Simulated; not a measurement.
## Br on W(110), ontop start, 2x2 cell: work function, bands and core levels

Aim: how the adsorbate changes the work function, the valence spectrum and the core levels in Br on W(110), ontop start, 2x2 cell. Spin–orbit coupling is left out of the bands throughout.

Program: an electronic-structure code. Level of theory: DFT, PBE, plane-wave PAW, scalar-relativistic; PAW set soft_1, in the first sound run; inputs show where later runs differ. Results are calculated unless marked as measured.

**1. Set-up**

The cell holds 4 atoms: 4 W. Its edges and angles: a = 3.170 Å, b = 2.745 Å, c = 21.725 Å, α = 90.0°, β = 90.0°, γ = 54.7°. It derives from W. Vacuum lies along c.

**2. The clean face**

The clean face is the reference for what the added atoms change.

input.yaml

```yaml
crystal:
  lattice:
    - [3.17, 0.0, 0.0]
    - [1.585, 2.2415284964, 0.0]
    - [0.0, 0.0, 21.7245854891]
  atoms:
    - { symbol: W, position: [0.0, 0.0, 0.654769017] }
    - { symbol: W, position: [0.5, 0.0, 0.551589672] }
    - { symbol: W, position: [0.0, 0.0, 0.448410328] }
    - { symbol: W, position: [0.5, 0.0, 0.345230983] }
kpoints:
  mp_grid: { grid: [18, 18, 1] }
scf:
  occupations: { method: fermi_dirac, width: 0.05 }
  n_extra_bands: 12
hamiltonian:
  xc: pbe
  pseudopotentials: { kind: paw, paw: { folder: soft_1 } }
output:
  forces: true
  write_potential: true
  volumetric_format: []
  dos:
    projected: true
    de: 0.05
    e_range: [-30, 12]
    method: { smearing: { sigma: 0.1, scheme: gaussian } }
efield:
  axis: 3
  dipole_correction: true
relax:
  f_tol: 0.03
  max_steps: 50
  constraints: [{ sites: [2, 3] }]
```

The run is started by

```bash
> dft run input.yaml --threads 8 --pin off --max-ram 40960MiB --backend cuda --events-out ev --progress --plain --runs-dir out
```

Numbers of over 12 decimals in the logs are rounded to 6 here.

The log of the run:

```text
The last accepted step is kept in <dir> (removed where the run ends without a failure and the disk answers)
scf.n_extra_bands = 12 over 28 filled bands (N_el = 56.0): the run solves 40 bands
Engine: dft, aarch64-unknown-linux-gnu
Pseudopotentials: kind: paw
Pseudopotential: W, paw, valence charge 14, recommended cutoff 420 eV (normal), soft_1/W.paw
Functional definition: PBE
  parameter kappa = 0.804
  parameter beta = 0.066725
  exchange = pbe_x(kappa = kappa, mu = beta*pi^2/3)
  correlation = pbe_c(beta = beta)
[...]
Crystal: 4 atoms, lattice volume = 154.367 Å³
Basis set: ecut = 420 eV, 3051 PW (Γ), exchange–correlation on 48×40×300 points (8 copies of the dense FFT grid, shifted against one another)
Bands: 40, of which v1, the nominal top of the filled ones, is band 28 counted from 1 (27 counted from 0)
Symmetry: 4 space group operations
k-points: 91 of 324
Non-local potential: W, projectors of the file, l = 0: 3, l = 1: 2, l = 2: 2, l = 3: 1
PAW form: soft (Blöchl's): semilocal exchange-correlation on the pseudo side does not see the compensation charge
PAW one-centre angular grid: W, 590 points (default); XC on 64 Gauss nodes
Initial density: superposition of atomic densities (neutral atoms: chi_scale 0, normalization atom)
Initial wavefunctions: pseudopotential atomic-orbital guess
[...]
Functional: x = pbe(κ = 0.804, μ = 0.219515), c = pbe(β = 0.066725)
SCF iter   1: F=—  HF=-41542.432139 eV  |F-HF|=—  |Δ(HF+E_count)|=         —  Δρ=4.43e-2  dr2=1.25e1  ethr=3.10e-3  p=0.000 e·Å  D=2.42e-13 V/Å  ΔV_dip=-0.00 eV  dr2_dipole=2.57e-9  V_vac-E_F(+/−)=6.89/6.89 eV  ⟨swp⟩=8.8  Hψ=17751  notcnv=0  defer=16
efield: sawtooth ramp at fractional position 0.9500 (placed from the atoms, in the widest stretch of the axis that holds none; the zero of the levels goes with the place), width 0.1000; the density the first Hamiltonian is built on has a dipole p = 0.000 e·Å; the dipole correction subtracts the counter field D = 2.42e-13 V/Å, which shifts the + side's vacuum level by -0.00 eV against the − side's; the planar-averaged density in the ramp window peaks in size at 2.3e-7 e/Å³
preconditioner: auto → LDOS  [metal: Δε(μ)=0.022 eV  Ē_g=6.404 eV  σ=0.050 eV  W_gap=0.11  n_scr=14 (ndim 8)  ℏωp=14.6 eV  f_vac=0.499  D(μ)=3.17/eV (n_scr^D=12)  β→1.0]
SCF iter   2: F=—  HF=-41541.153210 eV  |F-HF|=—  |Δ(HF+E_count)|=    1.28e0  Δρ=2.28e-2  dr2=1.98e0  ethr=3.10e-3  p=0.000 e·Å  D=1.04e-5 V/Å  ΔV_dip=-0.00 eV  dr2_dipole=7.93e-9  V_vac-E_F(+/−)=4.91/4.91 eV  ⟨swp⟩=3.6  Hψ=9720  notcnv=0  defer=120
[...]
SCF iter   7: F=-41540.778005 eV  HF=-41540.778003 eV  |F-HF|=2.12e-6  |Δ(HF+E_count)|=   2.99e-5  Δρ=5.56e-5  dr2=6.19e-6  ethr=4.02e-8  p=-0.000 e·Å  D=-2.44e-7 V/Å  ΔV_dip=0.00 eV  dr2_dipole=3.25e-12  V_vac-E_F(+/−)=4.92/4.92 eV  ⟨swp⟩=20.9  Hψ=40389  notcnv=0
SCF 1 converged in 7 iterations: F = -41540.778005 eV  dr2 = 6.19e-6
  greatest PAW one-centre occupation: 0.999 electrons in one spin orbital (limit 2), on the W atom at site 1 (counted from 0), in its partial waves of l = 0
relax step   1: F+E_penalty+E_count = -41540.77800514 eV  Δ(F+E_penalty+E_count) = +0.000e0 eV  max|allowed force component| = 6.831e-1 eV/Å  Δτ_max = 0.0000 Å  (7 SCF iters, dr2 threshold 2.25e-5 eV, accepted)
[...]
iter 1 solved again at ethr=9.20e-4 eV; its pass at ethr=3.10e-3 eV (dr2=5.15e-1 eV) is discarded
SCF iter   1: F=—  HF=-41540.766085 eV  |F-HF|=—  |Δ(HF+E_count)|=         —  Δρ=9.63e-3  dr2=5.38e-1  ethr=9.20e-4  p=-0.000 e·Å  D=-2.26e-7 V/Å  ΔV_dip=0.00 eV  dr2_dipole=1.28e-2  V_vac-E_F(+/−)=4.94/4.94 eV  ⟨swp⟩=1.5  Hψ=14807  notcnv=0  defer=51
efield: sawtooth ramp at fractional position 0.9500 (handed on by an earlier solve), width 0.1000; the density the first Hamiltonian is built on has a dipole p = -0.000 e·Å; the dipole correction subtracts the counter field D = -2.26e-7 V/Å, which shifts the + side's vacuum level by +0.00 eV against the − side's; the planar-averaged density in the ramp window peaks in size at 4.3e-6 e/Å³
preconditioner: auto → LDOS  [metal: Δε(μ)=0.011 eV  Ē_g=6.137 eV  σ=0.050 eV  W_gap=0.05  n_scr=14 (ndim 8)  ℏωp=14.6 eV  f_vac=0.508  D(μ)=2.61/eV (n_scr^D=12)  β→1.0]
[...]
SCF 2 converged in 6 iterations: F = -41540.700641 eV  dr2 = 5.27e-6
relax step   2: F+E_penalty+E_count = -41540.70064127 eV  Δ(F+E_penalty+E_count) = +7.736e-2 eV  max|allowed force component| = 1.690e0 eV/Å  Δτ_max = 0.1181 Å  (6 SCF iters, dr2 threshold 2.92e-5 eV, rejected (line search))
[...]
SCF 3 converged in 8 iterations: F = -41540.794601 eV  dr2 = 1.13e-8
relax step   3: F+E_penalty+E_count = -41540.79460085 eV  Δ(F+E_penalty+E_count) = -1.660e-2 eV  max|allowed force component| = 1.602e-1 eV/Å  Δτ_max = 0.0518 Å  (8 SCF iters, accepted)
[...]
relax step   4: F+E_penalty+E_count = -41540.79589547 eV  Δ(F+E_penalty+E_count) = -1.295e-3 eV  max|allowed force component| = 2.332e-2 eV/Å  Δτ_max = 0.0200 Å  (5 SCF iters, dr2 threshold 1.60e-6 eV, accepted)
[...]
SCF 5 converged in 3 iterations: F = -41540.795896 eV  dr2 = 6.01e-8
relax step   5: F+E_penalty+E_count = -41540.79589581 eV  Δ(F+E_penalty+E_count) = -3.435e-7 eV  max|allowed force component| = 2.326e-2 eV/Å  Δτ_max = 0.0000 Å  (3 SCF iters, accepted)
[...]
SCF converged after 3 iterations
Free energy (F): -41540.795896 eV
Harris-Foulkes:  -41540.795896 eV  (|F-HF|=1.52e-8)
Internal energy: -41540.773665 eV  (E = F + TS)
E sigma→0 (E₀):  -41540.784781 eV
Entropy (-TS):   -0.022231 eV (-5.558 meV/atom)
Fermi energy:    6.433182 eV
Dipole field:    D = 0.003219 V/Å  (p = 0.002746 e·Å, saw-weighted, corrected)
Work function:   Φ+ = 4.8487 eV   Φ− = 4.9186 eV
Levels:          The Fermi level and band energies are counted from a zero that moves with the ramp; work functions are not
--- Per-component energies (eV) ---
  E_band       = -1223.375841
  E_kinetic    = 1679.102767
  E_local      = -53568.389068  (includes V_loc(G=0)·N_el)
  E_nonlocal   = -100.520385
  E_hartree    = 26167.515610
  E_xc         = -1066.084162
  E_vxc        = -919.047868  (∫ρ·V_xc dr)
  E_paw        = -34311.031017  (= ΣΔE_a)
  E_vpaw       = -649.549254  (= ΣTr[D̂ρ^β])
  E_aug_tail   = 0.000592  (compensation charges beyond the density's cutoff)
  E_efield     = 0.000004  (sawtooth field / dipole correction)
  E_vefield    = 0.000137  (∫n·V_field dr)
  E_ewald      = 19658.631993
  E_smearing   = -0.022231  (= −TS)
  E_closure    = 0.000000  (closes the sum)
  Σ components = -41540.795896   (vs F -41540.795896, Δ=0.00e0)
--- Forces (eV/Å), atoms counted from 1 ---
  atom   1  W      0.00000000    -0.00000000    -0.00366816
  atom   2  W      0.00000000     0.00000000    -0.02325602
  atom   3  W      0.00000000    -0.00000000    -0.46052878
  atom   4  W     -0.00000000    -0.00000000     0.48726235
  max |Σ_I F_I| component: 1.91e-4 eV/Å
--- Band table (eV; the first three rows and the last of 91) ---
  k-point 0: bands = [... 24 lower, 5.0002, 5.0301, 5.2223, 5.7067, 6.0609, 7.0069, 7.2065, 8.1124, ... 8 higher]
  k-point 1: bands = [... 24 lower, 5.0392, 5.1725, 5.2275, 5.6377, 5.9003, 6.6314, 7.1427, 7.6818, ... 8 higher]
  k-point 2: bands = [... 24 lower, 5.1159, 5.2198, 5.4809, 5.5345, 5.5944, 5.9369, 6.9758, 6.9816, ... 8 higher]
  k-point 90: bands = [... 24 lower, 4.6587, 4.7851, 5.1484, 5.4699, 5.8467, 7.0535, 7.8104, 8.5182, ... 8 higher]
--- Relaxed structure (5 steps of the walk, 4 accepted, 0 SCFs on fresh bases) ---
  F+E_penalty+E_count = -41540.79589581 eV   max|allowed force component| = 2.326e-2 eV/Å
  atoms:
    - { symbol: W, position: [0, 0, 0.653307] }
    - { symbol: W, position: [0.500000, 0, 0.552920] }
    - { symbol: W, position: [0.0, 0.0, 0.448410] }
    - { symbol: W, position: [0.500000, 0.0, 0.345231] }
```

Wall time 4.3 s (1 × NVIDIA GB200 with 8 threads of Arm Neoverse V2, shared host); peak memory 1.4 GiB.

Step by step:

```
step  energy less that of the first step (eV)  largest force component (eV/Å)
   1                                   0.0000                          0.6831
   2                                   0.0774                          1.6901
   3                                  -0.0166                          0.1602
   4                                  -0.0179                          0.0233
   5                                  -0.0179                          0.0233
```

Relaxation step 2 was tried and not accepted.

The run keeps the 4 symmetry operations that it works with, so distortions that break them were not tested.

The atoms that moved most (Å):

```
atom     dx     dy      dz  length
  W1  0.000  0.000  -0.032   0.032
  W2  0.000  0.000   0.029   0.029
```

The relaxed structure:

```xyz
4
Lattice="3.1700 0.0000 0.0000 1.5850 2.2415 0.0000 0.0000 0.0000 21.7246" Properties=species:S:1:pos:R:3
W     0.0000    0.0000   14.1928
W     1.5850    0.0000   12.0120
W     0.0000    0.0000    9.7415
W     1.5850    0.0000    7.5000
```

Numbers from this step:

```
free energy                                    : -41540.7959 eV
energy at zero smearing                        : -41540.7848 eV
smearing term TS                               : 0.02223 eV
Fermi energy                                   : 6.433 eV
symmetry operations                            : 4
zero of energy                                 : Fermi level
share of occupied states in no projected shell : 0.023 of the occupied states in the window
DOS at the Fermi level                         : 2.629 states/eV/cell
work function, upper face                      : 4.849 eV
work function, lower face                      : 4.918 eV
```

The DOS has structure finer than the step of the table below, so its rows give means over 0.5 eV, whole bins alone (the curve runs from -10.8 to 2.73 eV). Peaks (eV: height): total -3.27: 6.14, -2.67: 6.15, -1.38: 6.03, 1.52: 5.32; W 5d -3.27: 5.96, -2.67: 5.72, -1.48: 5.12, 1.52: 4.87; W 6s -5.78: 1.22, -5.08: 0.762, -4.78: 0.954, -1.38: 0.636; W 6p* -1.38: 0.272, -0.17: 0.339, 0.33: 0.420, 1.93: 0.233.

* holds the states left over by the projection beside any projected weight of its own. The DOS by E, zero at the Fermi level; means over each step; values in states/eV/cell:

```
E (eV)    total     W 5d    W 6s    W 6p*
 -10.0        0        0       0        0
  -9.5  0.00101        0  9.9e-4   1.2e-5
  -9.0    0.131   8.2e-4   0.128  0.00196
  -8.5    0.204  0.00281   0.197  0.00440
  -8.0    0.220  0.00693   0.207  0.00609
  -7.5    0.408   0.0276   0.368   0.0123
  -7.0    0.546   0.0606   0.468   0.0182
  -6.5    0.648    0.130   0.497   0.0216
  -6.0     1.73    0.861   0.834   0.0362
  -5.5     2.45     1.58   0.828   0.0448
  -5.0     2.94     2.16   0.720   0.0578
  -4.5     4.23     3.39   0.758   0.0873
  -4.0     2.76     2.42   0.280   0.0630
  -3.5     3.16     3.03  0.0669   0.0606
  -3.0     5.51     5.27   0.118    0.116
  -2.5     5.33     4.92   0.249    0.166
  -2.0     4.97     4.41   0.362    0.202
  -1.5     5.36     4.62   0.512    0.235
  -1.0     3.11     2.60   0.354    0.156
  -0.5     2.82     2.28   0.343    0.199
   0.0     3.00     2.45   0.273    0.284
   0.5     3.63     3.10   0.211    0.316
   1.0     4.04     3.66   0.189    0.188
   1.5     4.74     4.37   0.179    0.190
   2.0     4.73     4.41   0.141    0.182
```

This run's widths, added to any smearing of the DOS itself: Gaussian 0.15 eV, Lorentzian 0.1 eV plus 0.03 an eV of depth. Intensity against binding energy, zero at the Fermi level; values in % of the maximum within 13 eV:

```
binding energy (eV)  21.2 eV  40.8 eV  150 eV  1486.7 eV  8047.8 eV
                 -1     1.17     1.19    1.24       1.18       1.23
                  0     23.9     24.5    25.4       24.1       25.3
                  1     53.3     55.1    56.3       53.6       55.6
                  2     87.7     88.6    89.8       88.1       89.7
                  3     97.4     96.4    96.3       97.1       96.1
                  4     50.7     50.1    52.5       51.4       53.2
                  5     41.5     40.7    47.3       43.4       48.8
                  6     17.1     16.7    24.1       19.4       26.0
                  7     2.68     2.64    7.06       4.13       8.25
                  8    0.919    0.914    3.09       1.65       3.70
                  9    0.472    0.470    1.71      0.886       2.05
                 10    0.296    0.294   0.436      0.343      0.474
```

From the Fermi level. The planar mean, electrostatic potential by z:

```
z (Å)  planar mean, electrostatic potential (eV)
  0.0                                       4.88
  0.5                                       4.90
  1.0                                       4.92
  1.5                                       4.92
  2.0                                       4.92
  2.5                                       4.92
  3.0                                       4.92
  3.5                                       4.91
  4.0                                       4.90
  4.5                                       4.87
  5.0                                       4.74
  5.5                                       4.33
  6.0                                       2.92
  6.5                                      -1.59
  7.0                                      -12.9
  7.5                                      -18.1
  8.0                                      -13.1
  8.5                                      -3.30
  9.0                                      -7.75
  9.5                                      -17.4
 10.0                                      -17.4
 10.5                                      -7.47
 11.0                                      -3.14
 11.5                                      -13.1
 12.0                                      -18.7
 12.5                                      -13.7
 13.0                                      -3.87
 13.5                                      -8.85
 14.0                                      -17.4
 14.5                                      -16.2
 15.0                                      -5.58
 15.5                                       1.76
 16.0                                       3.91
 16.5                                       4.57
 17.0                                       4.77
 17.5                                       4.83
 18.0                                       4.84
 18.5                                       4.85
 19.0                                       4.85
 19.5                                       4.85
 20.0                                       4.85
 20.5                                       4.85
 21.0                                       4.86
 21.5                                       4.88
```

The spectra weight each projected shell by its atomic cross section (Dirac–Hartree–Slater) and angular factor, for unpolarised light with the analyser at 60° from the beam. Broadening, on top of any smearing of the DOS itself: a Gaussian of 0.15 eV and a Lorentzian of 0.1 eV plus 0.03 times the binding energy (full widths), Fermi edge at 20 K. Each atom is damped by exp[−depth/(λ cos θ)], θ = 0° from the normal, λ from the universal curve. Curves are cut 10 eV under the photon energy, above any shell that the free atom's threshold puts out of reach, or at the lower edge of the window: 10.8 eV at 21.2 eV, 10.8 eV at 40.8 eV, 10.8 eV at 150 eV, 10.8 eV at 1486.7 eV and 10.8 eV at 8047.8 eV. Dipole terms alone, which is rough above 3 keV; no background, satellites or final-state effects.

Share of each shell in the spectrum's area (%), by photon energy:

```
shell  21.2 eV  40.8 eV  150 eV  1486.7 eV  8047.8 eV
 W 6s      0.1      0.1     9.1        3.2       11.2
 W 5d     99.7     99.8    90.4       96.5       88.1
```

At the Fermi level the DOS is 2.63 states/eV a cell, and on the broadened curves W 5d holds 82 % of the total there.

[end of part 1 of 4]

[Logs are printed without paths, hosts, clocks, repeated set-up lines and the standing remarks that a program may print on its own settings, such as how far it seeks lower states.]

[Hosts, paths, dates, database ids (printed as entryN), source tags and the programs' standing remarks are cut or masked in the printed files.]

[Maps of the electrostatic potential energy from the program leave out the sawtooth potential of an applied field or a dipole correction, so their vacuum need not be flat; work functions include it.]
